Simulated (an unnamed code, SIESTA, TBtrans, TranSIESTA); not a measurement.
# Pt(111) with the stacking steps - - -: electron transport, part 2 of 5

A study of how the conductance of Pt(111) with the stacking steps - - - changes with the level of theory. The current runs along the third cell vector; the first and last atoms are layers of the leads.

SIESTA 5.4.2, TranSIESTA 5.4.2, TBtrans 5.4.2 and the unnamed code; PBE, numerical atomic orbitals (DZP), PseudoDojo norm-conserving files converted to PSML; other levels are named step by step (the session's first sound run).

So far. Step 2 (One principal layer of the lead): SIESTA lists orbital radii in bohr. The longest on the lead's atoms, 6.39 bohr, is 3.38 Å, so two such orbitals overlap up to 6.77 Å; the nearest atoms of layers two apart are 9.31 Å apart. The projectors of the pseudopotentials let the Hamiltonian reach a little farther than the overlap. Step 3 (The junction at zero bias, case PBE, DZP): The open region is not held to a fixed charge; it ends 8.2e-5 electron under neutrality, which is small.

## 4. Transmission at zero bias, case PBE, DZP

This step: PBE, numerical atomic orbitals (DZP), PseudoDojo norm-conserving files converted to PSML; open system by non-equilibrium Green functions (TBtrans 5.4.2).

T(E) comes from the Green function of the saved Hamiltonian with both leads attached, energy by energy.

The input, TBT.fdf:

```
TS.Voltage 0 eV
%block TBT.k
  18 0 0 0.0
  0 18 0 0.0
  0 0 1 0.0
%endblock TBT.k
%block TBT.Contour.line
  from -1.02 eV to 1.02 eV
  delta 0.04 eV
  method mid-rule
%endblock TBT.Contour.line
TBT.T.Bulk true
TBT.DOS.Gf true
TBT.T.Eig 0
TBT.Elecs.Eta 0.0001 eV
%include DEV.fdf
```

The run is started by

```bash
OMP_NUM_THREADS=1 mpirun -n 4 tbtrans TBT.fdf > dzp.tbt0.out
```

Numbers of over 12 decimals in the logs are rounded to 6 here.

The program printed:

```text
[set-up: chosen lines alone; mixer, timer, moment and ruler lines and repeats of a warning are left out throughout]
                           *  WELCOME TO TBtrans  *
reinit: Reading from file TBT.fdf
reinit: System Label: DEV
tbt: Number of transport k-points = 164
tbt: Electronic temperature (reference)             =  300.0000 K
tbt: No applied bias
tbt:           >> Electrodes <<
tbt: >> Left
tbt:   Chemical shift                               =    0.000000 eV
tbt:   Electronic temperature                       =  300.000000 K
tbt:   Electrode self-energy imaginary Eta          =  0.1000E-03 eV
tbt: >> Right
tbt:   Chemical shift                               =    0.000000 eV
tbt:   Electronic temperature                       =  300.000000 K
tbt:   Electrode self-energy imaginary Eta          =  0.1000E-03 eV
ts:              >> TBtrans contour <<
 Left principal cell is perfect!
 Right principal cell is perfect!
Region (9): [A]-device
  [ 4 -- 12 ]
  [ 1 -- 3 ]
  [ 4 -- 5 ]
  [ 13 -- 15 ]
  [ 11 -- 12 ]
Region (5): [TRI] device region
tbt: Estimated file size of DEV.TBT.nc: 9.199 MB
[...]
Currents (ensure entire Fermi function window):
Left -> Right, V [V] / I [A]:  0.00000     V /  0.00000     A
Left -> Right, V [V] / P [W]:  0.00000     V /  0.00000     W
```

Hardware: 4 MPI ranks of AMD EPYC 9R14 (Zen 4), shared host.

This step gave:

```yaml
transmission_at_the_fermi_level: 1.261
open_channels_of_the_lead: 1.717
conductance: 1.264 G₀
conductance_per_area: 1.43e15 S/m²
```

One spin. Table of transmission by energy, zero at the Fermi level:

```
energy (eV)  transmission
     -1.000          1.35
     -0.960          1.41
     -0.920          1.34
     -0.800          1.24
     -0.720          1.21
     -0.600          1.26
     -0.520          1.37
     -0.440          1.37
     -0.320          1.38
     -0.240          1.57
     -0.160          1.49
     -0.040          1.37
      0.000          1.26
      0.040          1.22
      0.160         0.822
      0.240         0.656
      0.320         0.587
      0.440         0.543
      0.520         0.558
      0.600         0.579
      0.720         0.562
      0.800         0.572
      0.920         0.592
      1.000         0.601
```

At the mean Fermi level; k in fractions of b1, b2. Transmission by k, the first 40 of 164 rows:

```
      k1         k2    weight       t
 -0.4444  -3.24e-18  0.006173   2.813
 -0.3889   3.69e-17  0.006173   1.875
 -0.3333   2.67e-17  0.006173   1.997
 -0.2778   1.12e-17  0.006173   1.986
 -0.2222  -1.62e-18  0.006173   1.939
 -0.1667   1.34e-17  0.006173   1.739
 -0.1111  -8.09e-19  0.006173   1.331
-0.05556  -4.04e-19  0.006173   1.092
       0          0  0.003086  0.1088
     0.5  -2.73e-17  0.003086  0.9076
 -0.4444    0.05556  0.006173  0.8657
 -0.3889    0.05556  0.006173  0.9943
 -0.3333    0.05556  0.006173   2.253
 -0.2778    0.05556  0.006173   1.594
 -0.2222    0.05556  0.006173   1.375
 -0.1667    0.05556  0.006173   0.991
 -0.1111    0.05556  0.006173  0.9424
-0.05556    0.05556  0.006173  0.9599
       0    0.05556  0.006173   1.092
 0.05556    0.05556  0.006173   1.092
  0.1111    0.05556  0.006173  0.9599
  0.1667    0.05556  0.006173  0.9425
  0.2222    0.05556  0.006173  0.9914
  0.2778    0.05556  0.006173   1.376
  0.3333    0.05556  0.006173   1.594
  0.3889    0.05556  0.006173   2.253
  0.4444    0.05556  0.006173  0.9947
     0.5    0.05556  0.006173  0.8667
 -0.4444     0.1111  0.006173  0.2282
 -0.3889     0.1111  0.006173   1.537
 -0.3333     0.1111  0.006173   1.262
 -0.2778     0.1111  0.006173   1.755
 -0.2222     0.1111  0.006173  0.8775
 -0.1667     0.1111  0.006173  0.9935
 -0.1111     0.1111  0.006173  0.9775
-0.05556     0.1111  0.006173  0.9425
       0     0.1111  0.006173   1.331
 0.05556     0.1111  0.006173  0.9599
  0.1111     0.1111  0.006173   1.331
  0.1667     0.1111  0.006173  0.9425
```

Mulliken DOS an atom, one spin over height of the atomic layer and energy from the Fermi level.

Values in states/eV, 22 rows by 9 columns, each cell a mean:
```
0.30 0.27 0.25 0.25 0.25 0.26 0.27 0.30 0.31
0.19 0.22 0.23 0.21 0.21 0.23 0.21 0.19 0.19
0.15 0.15 0.15 0.16 0.16 0.15 0.15 0.14 0.14
0.12 0.13 0.12 0.14 0.14 0.12 0.13 0.12 0.11
0.11 0.13 0.12 0.12 0.12 0.12 0.13 0.10 0.11
0.09 0.10 0.11 0.10 0.10 0.11 0.10 0.09 0.10
0.19 0.15 0.13 0.12 0.12 0.13 0.15 0.17 0.21
0.48 0.36 0.35 0.29 0.29 0.35 0.36 0.45 0.51
0.64 0.62 0.61 0.57 0.57 0.61 0.62 0.61 0.59
0.81 0.89 0.91 0.91 0.90 0.91 0.89 0.78 0.73
1.08 1.10 1.09 1.14 1.14 1.09 1.10 1.02 1.16
1.27 1.21 1.42 1.48 1.48 1.42 1.21 1.20 1.25
1.15 1.14 1.05 1.07 1.07 1.05 1.13 1.09 1.20
1.04 0.91 0.92 0.93 0.93 0.92 0.92 0.99 1.04
0.78 0.74 0.79 0.86 0.85 0.79 0.75 0.74 0.74
0.80 0.77 0.79 0.76 0.76 0.79 0.77 0.77 0.76
0.83 0.83 0.79 0.79 0.79 0.79 0.83 0.80 0.84
0.57 0.69 0.68 0.60 0.60 0.68 0.69 0.55 0.66
0.41 0.52 0.53 0.50 0.50 0.53 0.52 0.40 0.47
0.45 0.50 0.51 0.48 0.48 0.51 0.50 0.44 0.48
0.65 0.63 0.64 0.61 0.61 0.64 0.63 0.63 0.71
0.78 0.81 0.82 0.81 0.81 0.82 0.80 0.76 0.78
```
Columns: height of the atomic layer (Å) from 8.02 to 26.4; rows upwards: energy from the Fermi level (eV) from -1 to 1.

One spin. The open channels of the lead by energy, zero at the Fermi level:

```
energy (eV)  open channels of the lead
     -1.000                       1.68
     -0.960                       1.80
     -0.880                       1.68
     -0.840                       1.59
     -0.800                       1.57
     -0.720                       1.52
     -0.680                       1.55
     -0.640                       1.59
     -0.560                       1.68
     -0.520                       1.76
     -0.440                       1.89
     -0.400                       1.85
     -0.360                       1.76
     -0.280                       1.98
     -0.240                       2.07
     -0.200                       2.04
     -0.120                       1.94
     -0.080                       1.95
     -0.040                       1.84
      0.000                       1.72
      0.040                       1.75
      0.080                       1.62
      0.120                       1.36
      0.200                       1.14
      0.240                       1.05
      0.280                       1.01
      0.360                      0.768
      0.400                      0.750
      0.440                      0.583
      0.520                      0.583
      0.560                      0.620
      0.640                      0.620
      0.680                      0.620
      0.720                      0.657
      0.800                      0.694
      0.840                      0.694
      0.880                      0.694
      0.960                      0.768
      1.000                      0.731
```

One spin; device region. Density of states, device against energy, zero at the Fermi level; read off at these points:

```
energy (eV)  density of states, device (states/eV)
     -1.000                                   7.76
     -0.920                                   6.62
     -0.800                                   4.38
     -0.720                                   4.12
     -0.600                                   5.79
     -0.520                                   7.11
     -0.480                                   7.98
     -0.440                                   7.32
     -0.320                                   6.60
     -0.240                                   8.72
     -0.160                                   9.49
     -0.120                                   10.7
     -0.040                                   14.2
      0.000                                   11.3
      0.040                                   9.73
      0.160                                   8.28
      0.240                                   4.74
      0.320                                   3.31
      0.440                                  0.898
      0.520                                  0.895
      0.600                                   1.07
      0.720                                   1.12
      0.800                                   1.43
      0.920                                   2.52
      0.960                                   3.09
      1.000                                   1.80
```

The conductance is 1.26 G0. By hand: With G0 = 2e²/h = 77.48 µS, G = 1.26 × 77.48 µS = 97.9 µS, a resistance of 10.2 kΩ a cell. Per area that is a resistance of 7.0e-4 Ω µm², or 0.196 fΩ m² once the contact resistance of the lead's 1.758 channels (thermal mean) is taken off.

## 5. The same cell by plane waves

This step: PBE, plane waves with PAW; transmission by layers (unnamed code).

Plane waves have no basis tied to the atoms, so this run checks the orbital bases from outside. It uses PAW potentials and a periodic cell whose end atoms stand for the leads. Level: PBE, plane waves with PAW; transmission by layers.

The input, input.yaml:

```yaml
crystal:
  lattice:
    - [2.8072139213, 0.0, 0.0]
    - [1.4036069607, 2.4311185697, 0.0]
    - [0.0, 0.0, 34.3812085302]
  atoms:
    - { symbol: Pt, position: [0.0, 0.0, 0.0333333333] }
    - { symbol: Pt, position: [0.333333333, 0.333333333, 0.1] }
    - { symbol: Pt, position: [0.666666667, 0.666666667, 0.1666666667] }
    - { symbol: Pt, position: [0.0, 0.0, 0.2333333333] }
    - { symbol: Pt, position: [0.333333333, 0.333333333, 0.3] }
    - { symbol: Pt, position: [0.666666667, 0.666666667, 0.3666666667] }
    - { symbol: Pt, position: [0.333333333, 0.333333333, 0.4333333333] }
    - { symbol: Pt, position: [0.0, 0.0, 0.5] }
    - { symbol: Pt, position: [0.666666667, 0.666666667, 0.5666666667] }
    - { symbol: Pt, position: [0.0, 0.0, 0.6333333333] }
    - { symbol: Pt, position: [0.333333333, 0.333333333, 0.7] }
    - { symbol: Pt, position: [0.666666667, 0.666666667, 0.7666666667] }
    - { symbol: Pt, position: [0.0, 0.0, 0.8333333333] }
    - { symbol: Pt, position: [0.333333333, 0.333333333, 0.9] }
    - { symbol: Pt, position: [0.666666667, 0.666666667, 0.9666666667] }
kpoints:
  mp_grid: { grid: [10, 10, 1] }
hamiltonian:
  xc: pbe
scf:
  occupations: { method: fermi_dirac, width: 0.05 }
output:
  transmission: { leads: [[0, 3]], e_range: [-1.0, 1.0], de: 0.04, kmesh: [18, 18] }
  write_potential: true
  write_density: true
  volumetric_format: npy
```

The run is started by

```bash
dft run input.yaml --threads 4 --pin off --max-ram 16384MiB --backend cpu --events-out ev --progress --plain --runs-dir out
```

The program printed:

```text
Engine: dft, x86_64-unknown-linux-gnu
Pseudopotentials: kind: paw
Pseudopotential: Pt, paw, valence charge 18, recommended cutoff 420 eV (normal), Pt.paw
Functional definition: PBE
  parameter kappa = 0.804
  parameter beta = 0.066725
  exchange = pbe_x(kappa = kappa, mu = beta*pi^2/3)
  correlation = pbe_c(beta = beta)
Crystal: 15 atoms, lattice volume = 234.640 Å³
Basis set: ecut = 420 eV, 4639 PW (Γ)
Bands: 162, of which v1, the nominal top of the filled ones, is band 135 counted from 1 (134 counted from 0)
Symmetry: 12 space group operations
Space group: P-3m1 (ITA 164), of the structure as read, at distance tolerance 6.2e-5 Å
k-points: 14 of 100
Non-local potential: Pt, projectors of the file, l = 0: 3, l = 1: 2, l = 2: 2, l = 3: 1
PAW form: soft (Blöchl's): semilocal exchange-correlation on the pseudo side does not see the compensation charge
PAW one-centre angular grid: Pt, 590 points (default); XC on 64 Gauss nodes
Initial density: superposition of atomic densities (neutral atoms: chi_scale 0, normalization atom), corrected by the library's trained network
Initial wavefunctions: pseudopotential atomic-orbital guess
Functional: x = pbe(κ = 0.804, μ = 0.219515), c = pbe(β = 0.066725)
SCF iter   1: F=—  HF=-187845.059369 eV  |F-HF|=—  |Δ(HF+E_count)|=         —  Δρ=4.02e-3  dr2=1.58e-1  ethr=1.77e-3  ⟨swp⟩=5.5  Hψ=7504  notcnv=0  defer=107
preconditioner: auto → Kerker (q_TF=auto, 2.793 Å⁻¹)  [metal: Δε(μ)=0.017 eV  Ē_g=8.511 eV  σ=0.050 eV  W_gap=0.08  n_scr=96 (ndim 8)  ℏωp=29.7 eV  f_vac=0.000  D(μ)=28.95/eV (n_scr^D=410)]
SCF iter   2: F=—  HF=-187845.071525 eV  |F-HF|=—  |Δ(HF+E_count)|=   1.22e-2  Δρ=2.14e-3  dr2=4.96e-2  ethr=5.84e-5  ⟨swp⟩=1.6  Hψ=2739  notcnv=0  defer=128
SCF iter   3: F=—  HF=-187845.074385 eV  |F-HF|=—  |Δ(HF+E_count)|=   2.86e-3  Δρ=2.17e-4  dr2=3.15e-3  ethr=1.84e-5  ⟨swp⟩=1.0  Hψ=2081  notcnv=0  defer=128
SCF iter   4: F=—  HF=-187845.074398 eV  |F-HF|=—  |Δ(HF+E_count)|=   1.26e-5  Δρ=9.24e-5  dr2=6.13e-4  ethr=1.17e-6  ⟨swp⟩=1.0  Hψ=2081  notcnv=0  defer=128
SCF iter   5: F=—  HF=-187845.074399 eV  |F-HF|=—  |Δ(HF+E_count)|=   1.28e-6  Δρ=2.24e-5  dr2=4.88e-5  ethr=2.27e-7  ⟨swp⟩=1.0  Hψ=2081  notcnv=0  defer=128
SCF iter   6: F=—  HF=-187845.074675 eV  |F-HF|=—  |Δ(HF+E_count)|=   2.77e-4  Δρ=5.97e-6  dr2=8.41e-7  ethr=1.81e-8  ⟨swp⟩=1.0  Hψ=2081  notcnv=0  defer=128
SCF iter   7: F=—  HF=-187845.074675 eV  |F-HF|=—  |Δ(HF+E_count)|=   8.64e-9  Δρ=1.80e-6  dr2=1.35e-7  ethr=3.70e-11  ⟨swp⟩=7.4  Hψ=6316  notcnv=0
SCF iter   8: F=-187845.074675 eV  HF=-187845.074675 eV  |F-HF|=4.37e-10  |Δ(HF+E_count)|=  9.02e-10  Δρ=5.09e-7  dr2=7.70e-10  ethr=3.70e-11  ⟨swp⟩=1.4  Hψ=2329  notcnv=0
SCF 1 converged in 8 iterations: F = -187845.074675 eV  dr2 = 7.70e-10
  greatest PAW one-centre occupation: 1.000 electrons in one spin orbital (limit 2), on the Pt atom at site 8 (counted from 0), in its partial waves of l = 0
transmission: 230 of 2294 steps passed
transmission: 459 of 2294 steps passed
[...]
transmission: 2294 of 2294 steps passed
SCF converged after 8 iterations
Free energy (F): -187845.074675 eV
Harris-Foulkes:  -187845.074675 eV  (|F-HF|=4.37e-10)
Internal energy: -187844.835571 eV  (E = F + TS)
E sigma→0 (E₀):  -187844.955123 eV
Entropy (-TS):   -0.239104 eV (-15.940 meV/atom)
Fermi energy:    22.301797 eV
--- Per-component energies (eV) ---
  E_band       = -2177.499772
  E_kinetic    = 9556.014322
  E_local      = -22643.539107  (includes V_loc(G=0)·N_el)
  E_nonlocal   = 2997.674263
  E_hartree    = 8387.896420
  E_xc         = -3923.998989
  E_vxc        = -4539.002134  (∫ρ·V_xc dr)
  E_paw        = -141808.633983  (= ΣΔE_a)
  E_vpaw       = -4324.443346  (= ΣTr[D̂ρ^β])
  E_aug_tail   = 0.003057  (compensation charges beyond the density's cutoff)
  E_ewald      = -40410.251554
  E_smearing   = -0.239104  (= −TS)
  E_closure    = -0.000000  (closes the sum)
  Σ components = -187845.074675   (vs F -187845.074675, Δ=0.00e0)
--- Band table (eV; the first three rows and the last of 14) ---
  k-point 0: bands = [... 131 lower, 20.8578, 21.1014, 21.1014, 21.1130, 21.1130, 21.4962, 21.4962, 21.6118, ... 23 higher]
  k-point 1: bands = [... 131 lower, 20.8635, 20.9326, 21.0708, 21.1409, 21.2001, 21.3121, 21.4021, 21.6648, ... 23 higher]
  k-point 2: bands = [... 131 lower, 20.9755, 21.1094, 21.2037, 21.2978, 21.6007, 21.6257, 21.6812, 21.7193, ... 23 higher]
  k-point 13: bands = [... 131 lower, 22.1781, 22.2875, 22.3299, 22.4079, 25.5059, 25.6434, 25.6443, 26.0798, ... 23 higher]
--- Transmission ---
  basis      : 61 plane waves across, 62 finite elements along
  points     : 37, standing for a mesh of 18 x 18
  energies   : 51 from -1.000000 to 1.000000 eV about the Fermi level, 0.040000 eV apart; the leads are filled to 0.000000 eV, and channels, transmission and decay are at 0.000000 eV
  crystal 0  : Pt3, at the sites [0, 3], period 6.8762 Å, over 29.80 Å; its Hamiltonian steps by up to 10.2 meV
    offset         : up to 0.0000 Å between an atom of the period and one for which it stands
    channels       : 1.793210e0 a spin
    conductance    : none, the energies end too early or step too widely for 300 K: set another output.transmission.e_range or a lower de, or, where they end at an eighth of basis.ecutwfc, a higher one
    slowest decay  : 0.1693 /Å at (-0.3333, 0.3333)
  junction   : crystal 0 to crystal 0, -0.70 to 26.81 Å
    transmission   : 1.315363e0 a spin
    conductance    : none, the energies end too early or step too widely for 300 K: set another output.transmission.e_range or a lower de, or, where they end at an eighth of basis.ecutwfc, a higher one
```

It took 54 s on 4 threads; peak memory 1.2 GiB; 2.7 min of CPU time.

Reading the cycles: dr2 is the Hartree energy of the density residual (eV), the measure of convergence; HF is the Harris–Foulkes estimate of the energy, which meets the free energy F at convergence.

This step gave:

```yaml
free_energy: -187845.0747 eV
transmission_at_the_fermi_level: 1.315
```

One spin. Transmission against energy, zero at the Fermi level:

```
energy (eV)  transmission
     -1.000          1.38
     -0.920          1.28
     -0.880          1.24
     -0.800          1.22
     -0.720          1.17
     -0.640          1.19
     -0.600          1.27
     -0.520          1.33
     -0.440          1.37
     -0.360          1.36
     -0.320          1.40
     -0.240          1.58
     -0.200          1.58
     -0.160          1.42
     -0.120          1.41
     -0.040          1.41
      0.000          1.32
      0.040          1.26
      0.120         0.951
      0.160         0.859
      0.240         0.689
      0.320         0.615
      0.360         0.571
      0.440         0.552
      0.520         0.567
      0.600         0.579
      0.640         0.568
      0.720         0.562
      0.800         0.574
      0.880         0.585
      0.920         0.587
      1.000         0.629
```

One spin. Open channels of the lead against energy, zero at the Fermi level:

```
energy (eV)  open channels of the lead
     -1.000                       1.80
     -0.920                       1.65
     -0.800                       1.52
     -0.720                       1.52
     -0.600                       1.69
     -0.520                       1.76
     -0.440                       1.85
     -0.320                       1.80
     -0.240                       2.06
     -0.160                       1.93
     -0.040                       1.88
      0.000                       1.79
      0.040                       1.75
      0.160                       1.19
      0.240                       1.05
      0.320                       1.01
      0.440                       0.75
      0.520                      0.620
      0.600                      0.620
      0.720                      0.657
      0.800                      0.694
      0.920                      0.806
      1.000                      0.713
```

The transmission at the Fermi level is 1.32.

The transmission at the Fermi level comes to 1.32.

[end of part 2 of 5]

[Logs are printed without paths, hosts, clocks, repeated set-up lines and the standing remarks that a program may print on its own settings, such as how far it seeks lower states.]

[Hosts, paths, dates, database ids (printed as entryN), source tags and the programs' standing remarks are cut or masked in the printed files.]

[The hand estimate by Mott's formula is printed only where it lies within 25 % of the full integral.]
